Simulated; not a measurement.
Planning a run of the program on HfO2 (1T monolayer). The input:

```yaml
crystal:
  lattice:
    - [3.2524537034, 0.0, 0.0]
    - [-1.6262268517, 2.8167075318, 0.0]
    - [0.0, 0.0, 27.1]
  atoms:
    - { symbol: Hf, position: [0.0, 0.0, 0.5] }
    - { symbol: O, position: [0.3333333333, 0.6666666667, 0.5357936329] }
    - { symbol: O, position: [0.6666666667, 0.3333333333, 0.4642063671] }
  periodic: [true, true, false]
kpoints:
  mp_grid: { grid: [9, 9, 1] }
hamiltonian:
  xc: pbe
  pseudopotentials: { kind: paw, paw: { folder: soft_1 } }
scf:
  occupations: { method: fixed }
gw:
  n_empty_bands: 223
  ecut_chi: 54.0
  qp_bands: [v2, c2]
  qp_kpoints: band_edges
  screening: { model: contour_deformation }
```

```sh
dft run input.yaml --threads 4 --pin off --max-ram 17510MiB --backend cpu --events-out ev --progress --plain --runs-dir out
```

Q: Estimate wall time and host memory on 4 threads of Arm Neoverse V2, shared host.

It took 2 min; on shared hardware allow 60 s to 4 min. Peak host memory was 1.2 GiB. The sizes that set the cost: 4963 plane waves a state, 12 irreducible k points, 242 bands summed, 195 plane waves in the screening and 9 SCF cycles.

The screening grows as filled bands × empty bands × pairs of k points, times the square of the screening basis for the matrix.

[Paths, hosts, dates, memory and timing lines, banners, echoed tables and standing remarks are left out of the program output.]

[Logs are printed without paths, hosts, clocks, repeated set-up lines and the standing remarks that a program may print on its own settings, such as how far it seeks lower states.]

[Runs of the session that timed out or met a known fault of the program may be left out.]

[Cells called generated may have been cut or substituted from an entry of the Crystallography Open Database or the Materials Project.]

[Hosts, paths, dates, database ids (printed as entryN), source tags and the programs' standing remarks are cut or masked in the printed files.]
